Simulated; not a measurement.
Records of electronic-structure calculations. Some values are withheld and marked by numbers in brackets.

```
! title: The 2H-MoTe2 bilayer (2H stacking) under a gate
! method: plane-wave DFT, PBE-D3(BJ), built-in PAW (set soft_1); PAW set soft_1 (and 2 further levels or steps)
! program: unnamed code
! settings of one run: cutoff 420 eV, 48×48×1 k-mesh, Fermi-Dirac occupations, smearing width 0.02585 eV, 2 layers, stack 2H-MoTe2 bilayer (2H stacking), gates one, above, added electrons 0, PAW set soft 1, distance from the layer to a gate 5 Å
! cost: 12 runs, 67 min in all on 4 threads of Arm Neoverse V1, shared host (the runs of this entry)
! notes: The program’s warnings: xc potential rough in thin density. Spin-orbit coupling is left out, which matters for the bands of elements this heavy.
! gap with uncharged gates: 0.829 eV
! gate voltage at 10×10¹³ holes per cm²: [1]
! gate voltage at 10×10¹³ electrons per cm²: +6.94 V
! total capacitance near 8×10¹³ holes per cm²: 2.26 µF/cm²
CELL_PARAMETERS angstrom
3.50039 0.00000 0.00000
-1.75020 3.03143 0.00000
0.00000 0.00000 51.28543
ATOMIC_POSITIONS crystal
Te 0.33333 0.66667 0.39777
Mo 0.00000 0.00000 0.43319
Te 0.33333 0.66667 0.46864
Te 0.00000 0.00000 0.53136
Mo 0.33333 0.66667 0.56681
Te 0.00000 0.00000 0.60223
```

Q: Give the missing entries.

[1] gate voltage at 10×10¹³ holes per cm² (2H-MoTe2 bilayer, 2H (AA')): -7.49 V. Putting 10×10¹³ holes per cm² on the layer takes -7.49 V on the gate; how far the Fermi level moves against the bands is taken for single layers without spin and with an even electron count alone.

[Logs are printed without paths, hosts, clocks, repeated set-up lines and the standing remarks that a program may print on its own settings, such as how far it seeks lower states.]

[Hosts, paths, dates, database ids (printed as entryN), source tags and the programs' standing remarks are cut or masked in the printed files.]

[Maps of the electrostatic potential energy from the program leave out the sawtooth potential of an applied field or a dipole correction, so their vacuum need not be flat; planar profiles and work functions include it.]
